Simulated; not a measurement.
# H-GaN-H chair monolayer in a perpendicular field

Wanted: the out-of-plane response of the H-GaN-H chair monolayer. A positive field points along +c.

Calculated with an electronic-structure code; plane-wave DFT, PBE-D3(BJ), built-in PAW (set soft_1); PAW set soft_1.

### 1. Starting point

The cell holds 4 atoms: 2 H, 1 N and 1 Ga. Cell: a = 3.184 Å, b = 3.184 Å, c = 37.393 Å, α = 90.0°, β = 90.0°, γ = 120.0°. Vacuum lies along c.

### 2. Relaxing the slab

The starting cell is a guess, so the in-plane lattice and the atoms are relaxed first, with the slab cut off from its images along the normal.

Contents of input.yaml:

```yaml
crystal:
  lattice:
    - [3.1845, 0.0, 0.0]
    - [-1.59225, 2.7578578984, 0.0]
    - [0.0, 0.0, 37.3933333353]
  atoms:
    - { symbol: H, position: [0.6666666667, 0.3333333333, 0.4573007666] }
    - { symbol: "N", position: [0.6666666667, 0.3333333333, 0.4845783562] }
    - { symbol: Ga, position: [0.3333333333, 0.6666666667, 0.501782849] }
    - { symbol: H, position: [0.3333333333, 0.6666666667, 0.5426992334] }
  periodic: [true, true, false]
kpoints:
  mp_grid: { grid: [12, 12, 1] }
hamiltonian:
  xc: pbe
  dispersion: d3bj
  pseudopotentials: { kind: paw, paw: { folder: soft_1 } }
scf:
  occupations: { method: fermi_dirac, width: 0.05 }
  convergence: { dr2_threshold: 1.0e-09 }
relax:
  f_tol: 0.004
  max_steps: 90
  cell: {}
output:
  write_potential: true
  write_density: true
  volumetric_format: npy
```

On the command line:

```console
$ dft run input.yaml --threads 2 --pin off --max-ram 3072MiB --backend cpu --events-out ev --progress --plain --runs-dir out
```

Numbers of over 12 decimals in the logs are rounded to 6 here.

The log of the run:

```text
Warning: relax.cell: scf.convergence.dr2_threshold = 1e-9 eV is looser than the 2.2980047439e-10 eV advised for a relaxation that steers and ends on the stress (1e-10 eV for each atom of the cell: 4, times the square of relax.cell.stress_2d_tol = 0.05 N/m over 13.2 Å (the atoms' height at the walk's start and 5 Å past either face), 3.790e-2 GPa, over a crystal's default 0.05). What an SCF threshold leaves in a stress goes as its square root, and in the free energy as the threshold itself, and one threshold admits the most on a small cell: [figures from the program's tests cut] Set scf.convergence.dr2_threshold to 2.2980047439e-10 eV or tighter. [rest of the remark cut]
Engine: dft, x86_64-unknown-linux-gnu
Pseudopotentials: kind: paw
Pseudopotential: H, paw, valence charge 1, recommended cutoff 420 eV (normal), soft_1/H.paw
Pseudopotential: N, paw, valence charge 5, recommended cutoff 420 eV (normal), soft_1/N.paw
Pseudopotential: Ga, paw, valence charge 13, recommended cutoff 420 eV (normal), soft_1/Ga.paw
Functional definition: PBE
  parameter kappa = 0.804
  parameter beta = 0.066725
  exchange = pbe_x(kappa = kappa, mu = beta*pi^2/3)
  correlation = pbe_c(beta = beta)
Crystal: 4 atoms, lattice volume = 328.403 Å³
Basis set: ecut = 420 eV, 6473 PW (Γ), exchange–correlation on 48×48×500 points (8 copies of the dense FFT grid, shifted against one another)
Bands: 14, of which v1, the nominal top of the filled ones, is band 10 counted from 1 (9 counted from 0)
Symmetry: 6 space group operations
Space group: P3m1 (ITA 156), of the structure as read, at distance tolerance 6.9e-5 Å
k-points: 19 of 144 (time reversal used)
Non-local potential: H, projectors of the file, l = 0: 2, l = 1: 1
Non-local potential: N, projectors of the file, l = 0: 2, l = 1: 2, l = 2: 1
Non-local potential: Ga, projectors of the file, l = 0: 2, l = 1: 2, l = 2: 3, l = 3: 1
PAW form: soft (Blöchl's): semilocal exchange-correlation on the pseudo side does not see the compensation charge
PAW one-centre angular grid: H, 110 points (default); XC on 64 Gauss nodes
PAW one-centre angular grid: N, 110 points (default); XC on 64 Gauss nodes
PAW one-centre angular grid: Ga, 590 points (default); XC on 64 Gauss nodes
Initial density: superposition of atomic densities (neutral atoms: chi_scale 0, normalization atom)
Initial wavefunctions: pseudopotential atomic-orbital guess
Functional: x = pbe(κ = 0.804, μ = 0.219515), c = pbe(β = 0.066725)
SCF iter   1: F=—  HF=-4202.607670 eV  |F-HF|=—  |Δ(HF+E_count)|=         —  Δρ=4.86e-2  dr2=9.03e0  ethr=3.10e-3  ⟨swp⟩=10.2  Hψ=2266  notcnv=0
preconditioner: auto → Resta (q_TF=auto, 1.711 Å⁻¹)  ε∞=1.3  [insulator: Δε(μ)=5.219 eV  Ē_g=16.826 eV  σ=0.050 eV  W_gap=1.00  n_scr=20 (ndim 8)  ℏωp=9.2 eV  f_vac=0.825  D(μ)=0.00/eV (n_scr^D=0)  ε∞_Penn≈1.3  vacuum switching on, ρ_ref=2.1e-2 e/Å³]
SCF iter   2: F=—  HF=-4200.263629 eV  |F-HF|=—  |Δ(HF+E_count)|=    2.34e0  Δρ=2.67e-2  dr2=1.50e0  ethr=3.10e-3  ⟨swp⟩=5.1  Hψ=950  notcnv=0  defer=1
SCF iter   3: F=—  HF=-4199.896822 eV  |F-HF|=—  |Δ(HF+E_count)|=   3.67e-1  Δρ=8.46e-3  dr2=1.59e-1  ethr=3.10e-3  ⟨swp⟩=3.1  Hψ=708  notcnv=0
SCF iter   4: F=—  HF=-4199.865460 eV  |F-HF|=—  |Δ(HF+E_count)|=   3.14e-2  Δρ=2.45e-3  dr2=2.38e-2  ethr=7.94e-4  ⟨swp⟩=5.0  Hψ=654  notcnv=0  defer=1
SCF iter   5: F=—  HF=-4199.860746 eV  |F-HF|=—  |Δ(HF+E_count)|=   4.71e-3  Δρ=5.46e-4  dr2=1.22e-3  ethr=1.19e-4  ⟨swp⟩=6.2  Hψ=697  notcnv=0  defer=4
SCF iter   6: F=—  HF=-4199.860566 eV  |F-HF|=—  |Δ(HF+E_count)|=   1.80e-4  Δρ=2.06e-4  dr2=5.91e-5  ethr=6.11e-6  ⟨swp⟩=2.8  Hψ=608  notcnv=0
SCF iter   7: F=—  HF=-4199.860612 eV  |F-HF|=—  |Δ(HF+E_count)|=   4.54e-5  Δρ=7.64e-5  dr2=1.32e-5  ethr=2.95e-7  ⟨swp⟩=2.8  Hψ=514  notcnv=0
SCF iter   8: F=—  HF=-4199.860609 eV  |F-HF|=—  |Δ(HF+E_count)|=   2.90e-6  Δρ=1.40e-5  dr2=6.99e-7  ethr=6.58e-8  ⟨swp⟩=2.9  Hψ=543  notcnv=0
SCF iter   9: F=—  HF=-4199.860577 eV  |F-HF|=—  |Δ(HF+E_count)|=   3.21e-5  Δρ=3.47e-6  dr2=4.66e-8  ethr=3.50e-9  ⟨swp⟩=2.5  Hψ=500  notcnv=0
SCF iter  10: F=—  HF=-4199.860577 eV  |F-HF|=—  |Δ(HF+E_count)|=   2.86e-8  Δρ=1.15e-6  dr2=3.32e-9  ethr=2.33e-10  ⟨swp⟩=2.7  Hψ=500  notcnv=0
SCF iter  11: F=-4199.860577 eV  HF=-4199.860577 eV  |F-HF|=4.55e-11  |Δ(HF+E_count)|=   2.37e-9  Δρ=2.68e-7  dr2=1.94e-10  ethr=5.00e-12  ⟨swp⟩=9.5  Hψ=1778  notcnv=0
SCF 1 converged in 11 iterations: F = -4199.860577 eV  dr2 = 1.94e-10
  greatest PAW one-centre occupation: 0.995 electrons in one spin orbital (limit 2), on the Ga atom at site 2 (counted from 0), in its partial waves of l = 2
relax step   1: F+E_penalty+E_count = -4199.86057670 eV  Δ(F+E_penalty+E_count) = +0.000e0 eV  max|allowed force component| = 9.703e-1 eV/Å  Δτ_max = 0.0000 Å  P = +2.203 N/m  Ω = 328.403 Å³  fix = [c, alpha, beta]  reactions: c +0.000 N/m  (11 SCF iters, accepted)
Crystal: 4 atoms, lattice volume = 326.880 Å³
Basis set: ecut = 420 eV, 6413 PW (Γ), exchange–correlation on 48×48×500 points (8 copies of the dense FFT grid, shifted against one another)
Initial density: handed on by an earlier stage of this run
Initial wavefunctions: those handed on with the density
iter 1 solved again at ethr=3.43e-4 eV; its pass at ethr=3.10e-3 eV (dr2=6.86e-2 eV) is discarded
SCF iter   1: F=—  HF=-4199.932822 eV  |F-HF|=—  |Δ(HF+E_count)|=         —  Δρ=4.18e-3  dr2=6.98e-2  ethr=3.43e-4  ⟨swp⟩=1.8  Hψ=2145  notcnv=0
preconditioner: auto → Resta (q_TF=auto, 1.713 Å⁻¹)  ε∞=1.4  [insulator: Δε(μ)=2.824 eV  Ē_g=15.002 eV  σ=0.050 eV  W_gap=1.00  n_scr=20 (ndim 8)  ℏωp=9.2 eV  f_vac=0.843  D(μ)=0.00/eV (n_scr^D=0)  ε∞_Penn≈1.4  vacuum switching on, ρ_ref=1.6e-2 e/Å³]
SCF iter   2: F=—  HF=-4199.919628 eV  |F-HF|=—  |Δ(HF+E_count)|=   1.32e-2  Δρ=1.87e-3  dr2=1.28e-2  ethr=3.43e-4  ⟨swp⟩=5.1  Hψ=762  notcnv=0
SCF iter   3: F=—  HF=-4199.917051 eV  |F-HF|=—  |Δ(HF+E_count)|=   2.58e-3  Δρ=1.08e-3  dr2=1.33e-3  ethr=6.41e-5  ⟨swp⟩=3.4  Hψ=580  notcnv=0
SCF iter   4: F=—  HF=-4199.917086 eV  |F-HF|=—  |Δ(HF+E_count)|=   3.54e-5  Δρ=3.92e-4  dr2=3.85e-4  ethr=6.65e-6  ⟨swp⟩=2.6  Hψ=477  notcnv=0
SCF iter   5: F=—  HF=-4199.917017 eV  |F-HF|=—  |Δ(HF+E_count)|=   6.89e-5  Δρ=5.28e-5  dr2=8.23e-6  ethr=1.92e-6  ⟨swp⟩=2.3  Hψ=424  notcnv=0
SCF iter   6: F=—  HF=-4199.917000 eV  |F-HF|=—  |Δ(HF+E_count)|=   1.68e-5  Δρ=1.78e-5  dr2=7.50e-7  ethr=4.11e-8  ⟨swp⟩=2.9  Hψ=499  notcnv=0
SCF iter   7: F=—  HF=-4199.916966 eV  |F-HF|=—  |Δ(HF+E_count)|=   3.47e-5  Δρ=6.96e-6  dr2=1.18e-7  ethr=3.75e-9  ⟨swp⟩=2.5  Hψ=511  notcnv=0
[...]
preconditioner: auto → Resta (q_TF=auto, 1.710 Å⁻¹)  ε∞=1.4  [insulator: Δε(μ)=2.911 eV  Ē_g=15.157 eV  σ=0.050 eV  W_gap=1.00  n_scr=20 (ndim 8)  ℏωp=9.1 eV  f_vac=0.846  D(μ)=0.00/eV (n_scr^D=0)  ε∞_Penn≈1.4  vacuum switching on, ρ_ref=1.7e-2 e/Å³]
SCF iter   2: F=—  HF=-4199.920813 eV  |F-HF|=—  |Δ(HF+E_count)|=   2.65e-4  Δρ=3.33e-4  dr2=2.70e-4  ethr=6.24e-6  ⟨swp⟩=2.2  Hψ=479  notcnv=0
SCF iter   3: F=—  HF=-4199.920755 eV  |F-HF|=—  |Δ(HF+E_count)|=   5.81e-5  Δρ=1.06e-4  dr2=2.74e-5  ethr=1.35e-6  ⟨swp⟩=3.2  Hψ=482  notcnv=0
SCF iter   4: F=—  HF=-4199.920738 eV  |F-HF|=—  |Δ(HF+E_count)|=   1.74e-5  Δρ=3.19e-5  dr2=6.30e-6  ethr=1.37e-7  ⟨swp⟩=3.2  Hψ=469  notcnv=0
SCF iter   5: F=—  HF=-4199.920738 eV  |F-HF|=—  |Δ(HF+E_count)|=   4.71e-8  Δρ=8.89e-6  dr2=1.38e-7  ethr=3.15e-8  ⟨swp⟩=2.9  Hψ=480  notcnv=0
SCF iter   6: F=—  HF=-4199.920705 eV  |F-HF|=—  |Δ(HF+E_count)|=   3.23e-5  Δρ=1.91e-6  dr2=1.02e-8  ethr=6.88e-10  ⟨swp⟩=2.6  Hψ=505  notcnv=0
SCF iter   7: F=-4199.920705 eV  HF=-4199.920705 eV  |F-HF|=2.86e-10  |Δ(HF+E_count)|=   1.05e-8  Δρ=4.77e-7  dr2=5.99e-10  ethr=5.00e-12  ⟨swp⟩=9.5  Hψ=1744  notcnv=0
SCF 3 converged in 7 iterations: F = -4199.920705 eV  dr2 = 5.99e-10
relax step   3: F+E_penalty+E_count = -4199.92070530 eV  Δ(F+E_penalty+E_count) = -3.740e-3 eV  max|allowed force component| = 3.617e-2 eV/Å  Δτ_max = 0.0017 Å  P = +0.482 N/m  Ω = 330.275 Å³  energy of the carried Pulay correction = -3.792e-4 eV  fix = [c, alpha, beta]  reactions: c +0.000 N/m  (7 SCF iters, accepted)
[...]
relax step   4: F+E_penalty+E_count = -4199.92124915 eV  Δ(F+E_penalty+E_count) = -5.438e-4 eV  max|allowed force component| = 6.150e-3 eV/Å  Δτ_max = 0.0017 Å  P = +0.017 N/m  Ω = 333.008 Å³  energy of the carried Pulay correction = -9.289e-4 eV  fix = [c, alpha, beta]  reactions: c +0.000 N/m  (7 SCF iters, accepted)
[...]
relax step   5: F+E_penalty+E_count = -4199.92123221 eV  Δ(F+E_penalty+E_count) = +1.694e-5 eV  max|allowed force component| = 3.068e-3 eV/Å  Δτ_max = 0.0001 Å  P = +0.000 N/m  Ω = 333.101 Å³  energy of the carried Pulay correction = -9.475e-4 eV  fix = [c, alpha, beta]  reactions: c +0.000 N/m  (5 SCF iters, accepted)
Initial wavefunctions: pseudopotential atomic-orbital guess (no wavefunctions were taken with the density)
iter 1 solved again at ethr=2.42e-7 eV; its pass at ethr=3.10e-3 eV (dr2=4.84e-5 eV) is discarded
SCF iter   1: F=—  HF=-4199.919237 eV  |F-HF|=—  |Δ(HF+E_count)|=         —  Δρ=9.56e-5  dr2=8.49e-7  ethr=2.42e-7  ⟨swp⟩=4.9  Hψ=2970  notcnv=0
preconditioner: auto → Resta (q_TF=auto, 1.707 Å⁻¹)  ε∞=1.4  [insulator: Δε(μ)=2.958 eV  Ē_g=15.043 eV  σ=0.050 eV  W_gap=1.00  n_scr=20 (ndim 8)  ℏωp=9.1 eV  f_vac=0.846  D(μ)=0.00/eV (n_scr^D=0)  ε∞_Penn≈1.4  vacuum switching on, ρ_ref=1.6e-2 e/Å³]
SCF iter   2: F=—  HF=-4199.921080 eV  |F-HF|=—  |Δ(HF+E_count)|=   1.84e-3  Δρ=4.81e-5  dr2=2.66e-7  ethr=4.25e-9  ⟨swp⟩=2.8  Hψ=558  notcnv=0
SCF iter   3: F=—  HF=-4199.922150 eV  |F-HF|=—  |Δ(HF+E_count)|=   1.07e-3  Δρ=9.19e-6  dr2=9.13e-8  ethr=1.33e-9  ⟨swp⟩=3.0  Hψ=591  notcnv=0
SCF iter   4: F=—  HF=-4199.922243 eV  |F-HF|=—  |Δ(HF+E_count)|=   9.30e-5  Δρ=1.20e-6  dr2=3.87e-9  ethr=4.56e-10  ⟨swp⟩=2.9  Hψ=511  notcnv=0
iter 5 met the thresholds in force, and the SCF goes on: an eigenvalue changes by 15.98 meV, over its tolerance of 1.06 meV (output.eigenvalues, Limitations)
SCF iter   5: F=-4199.922247 eV  HF=-4199.922246 eV  |F-HF|=6.12e-7  |Δ(HF+E_count)|=   3.01e-6  Δρ=4.06e-7  dr2=2.80e-10  ethr=5.00e-12  ⟨swp⟩=16.6  Hψ=2496  notcnv=0
iter 6 met the thresholds in force, and the SCF goes on: an eigenvalue changes by 3.94 meV, over its tolerance of 1.04 meV (output.eigenvalues, Limitations)
SCF iter   6: F=-4199.922247 eV  HF=-4199.922247 eV  |F-HF|=1.67e-7  |Δ(HF+E_count)|=   4.45e-7  Δρ=1.50e-7  dr2=3.88e-11  ethr=1.40e-12  ⟨swp⟩=7.7  Hψ=1764  notcnv=0
Mixer restart at iter 6: flushing history
SCF iter   7: F=-4199.922247 eV  HF=-4199.922247 eV  |F-HF|=9.19e-11  |Δ(HF+E_count)|=   1.67e-7  Δρ=9.08e-8  dr2=4.20e-11  ethr=1.00e-12  ⟨swp⟩=7.3  Hψ=1725  notcnv=0
SCF 6 converged in 7 iterations: F = -4199.922247 eV  dr2 = 4.20e-11
relax step   6: F+E_penalty+E_count = -4199.92224705 eV  Δ(F+E_penalty+E_count) = -1.015e-3 eV  max|allowed force component| = 2.773e-3 eV/Å  Δτ_max = 0.0000 Å  P = +0.016 N/m  Ω = 333.101 Å³  fix = [c, alpha, beta]  reactions: c +0.000 N/m  stress off target by 1.65e-2 N/m on what of the cell is left free  SCF on the basis re-selected at this cell (its energy is not comparable with the rows above)  (7 SCF iters)
basis re-selected at this cell: Δ(F+E_penalty+E_count) = -1.015e-3 eV, ΔP = +0.016 N/m vs the last step (what re-selecting the basis moved, of the pressure what is left beyond the Pulay correction that the steps carried, after the strain that the cell walked since its last selection, with what the two solves' SCF thresholds leave and, on support functions, any second-order correction that the steps lacked; it is no m [...]
SCF converged after 7 iterations
an eigenvalue changed by more than its tolerance at an iteration that met the thresholds in force, so the SCF went on 2 times, its first undamped step at iteration 6: the last check found none over its tolerance
Free energy (F): -4199.922247 eV
Harris-Foulkes:  -4199.922247 eV  (|F-HF|=9.19e-11)
Internal energy: -4199.922247 eV  (E = F + TS)
E sigma→0 (E₀):  -4199.922247 eV
Fermi energy:    -4.270462 eV
--- Per-component energies (eV) ---
  E_band       = -292.110581
  E_kinetic    = 267.193965
  E_local      = -36209.379671  (includes V_loc(G=0)·N_el)
  E_nonlocal   = -54.798006
  E_hartree    = 18146.061150
  E_xc         = -139.536679
  E_vxc        = -152.936508  (∫ρ·V_xc dr)
  E_paw        = -2123.931052  (= ΣΔE_a)
  E_vpaw       = -434.310852  (= ΣTr[D̂ρ^β])
  E_aug_tail   = -0.001283  (compensation charges beyond the density's cutoff)
  E_ewald      = 15914.761588
  E_disp       = -0.292258  (pairwise vdW)
  E_smearing   = -0.000000  (= −TS)
  E_closure    = 0.000000  (closes the sum)
  Σ components = -4199.922247   (vs F -4199.922247, Δ=0.00e0)
--- Forces (eV/Å), atoms counted from 1 ---
  atom   1  H     -0.00000000    -0.00000000    -0.00261644
  atom   2  N     -0.00000000    -0.00000000     0.00277239
  atom   3  Ga     0.00000000     0.00000000     0.00025621
  atom   4  H      0.00000000     0.00000000    -0.00041314
  max |Σ_I F_I| component: 9.90e-7 eV/Å
--- 2D stress c σ (N/m, compression-positive) ---
        0.016452      -0.000000      -0.000000
       -0.000000       0.016452      -0.000000
       -0.000000      -0.000000       0.000000
  P = ½ c Tr σ = 0.0165 N/m
--- Band table (eV; the first three rows and the last of 19) ---
  k-point 0: bands = [... 6 lower, -12.4503, -7.5191, -5.7834, -5.7834, -2.8084 (-2.8084°), -1.5657, -1.2227, -0.6737]
  k-point 1: bands = [... 6 lower, -12.3908, -7.5025, -6.2059, -5.8764, -2.5847 (-2.5847°), -1.4051, -1.0212, -0.4959]
  k-point 2: bands = [... 6 lower, -12.2219, -7.6635, -6.9012, -6.1205, -2.1204 (-2.1204°), -0.9765, -0.5212, 0.0078]
  k-point 18: bands = [... 6 lower, -10.8074, -10.2987, -9.0193, -6.3434, 0.7347, 1.6188, 2.8042, 2.9854]
  ° read free of the cell's end (the report's vacuum.weakly_bound_levels)
--- Relaxed structure (5 steps of the walk, 5 accepted, 1 SCFs on fresh bases) ---
  F+E_penalty+E_count = -4199.92224705 eV   max|allowed force component| = 2.773e-3 eV/Å   (the final SCF, on the basis selected at the relaxed cell)
  cell:  # Å, volume = 333.1011 Å³
    - [3.207197, 1.6798946208723975e-18, 0]
    - [-1.603598, 2.777514, 0]
    - [0, 0, 37.3933333353]
  atoms:
    - { symbol: H, position: [0.666667, 0.333333, 0.456053] }
    - { symbol: N, position: [0.666667, 0.333333, 0.483449] }
    - { symbol: Ga, position: [0.333333, 0.666667, 0.502739] }
    - { symbol: H, position: [0.333333, 0.666667, 0.544120] }
```

Run time: 38 s. Hardware: 2 threads of Intel Xeon Platinum 8259CL at 2.50GHz (Skylake/Cascade Lake), shared host; peak memory 0.76 GiB.

Relaxation path:

```
step  energy less that of the first step (eV)  largest force component (eV/Å)  volume (Å³)
   1                                   0.0000                          0.9703       328.40
   2                                  -0.0564                          0.1290       326.88
   3                                  -0.0601                          0.0362       330.28
   4                                  -0.0607                          0.0062       333.01
   5                                  -0.0607                          0.0031       333.10
  6*                                  -0.0617                          0.0028       333.10
```

Relaxation steps marked * repeat the geometry before them on a plane-wave basis chosen anew for their cell, so energy and pressure can jump there.

The run keeps the 6 symmetry operations that it works with, so distortions that break them were not tested.

```
cell as run  before  after  change
      a (Å)   3.184  3.207  +0.7 %
      b (Å)   3.184  3.207  +0.7 %
```

The atoms that moved most (Å, along periodic axes as changes of fractional coordinates times the final cell, across vacuum about the mean position):

```
atom     dx     dy      dz  length
  H4  0.000  0.000   0.053   0.053
  H1  0.000  0.000  -0.047   0.047
  N2  0.000  0.000  -0.042   0.042
 Ga3  0.000  0.000   0.036   0.036
```

Final coordinates:

```xyz
4
Lattice="3.2072 0.0000 0.0000 -1.6036 2.7775 0.0000 0.0000 0.0000 37.3933" Properties=species:S:1:pos:R:3
H     1.6036    0.9258   17.0533
N     1.6036    0.9258   18.0778
Ga    0.0000    1.8517   18.7991
H     0.0000    1.8517   20.3465
```

Numbers from this step:

- gap on the k-mesh: 2.975 eV

The lattice constant a goes from 3.184 to 3.207 Å.

(Continued in part 2 of 3.)

[Logs are printed without paths, hosts, clocks, repeated set-up lines and the standing remarks that a program may print on its own settings, such as how far it seeks lower states.]

[Hosts, paths, dates, database ids (printed as entryN), source tags and the programs' standing remarks are cut or masked in the printed files.]

[Maps of the electrostatic potential energy from the program leave out the sawtooth potential of an applied field or a dipole correction, so their vacuum need not be flat; planar profiles and work functions include it.]
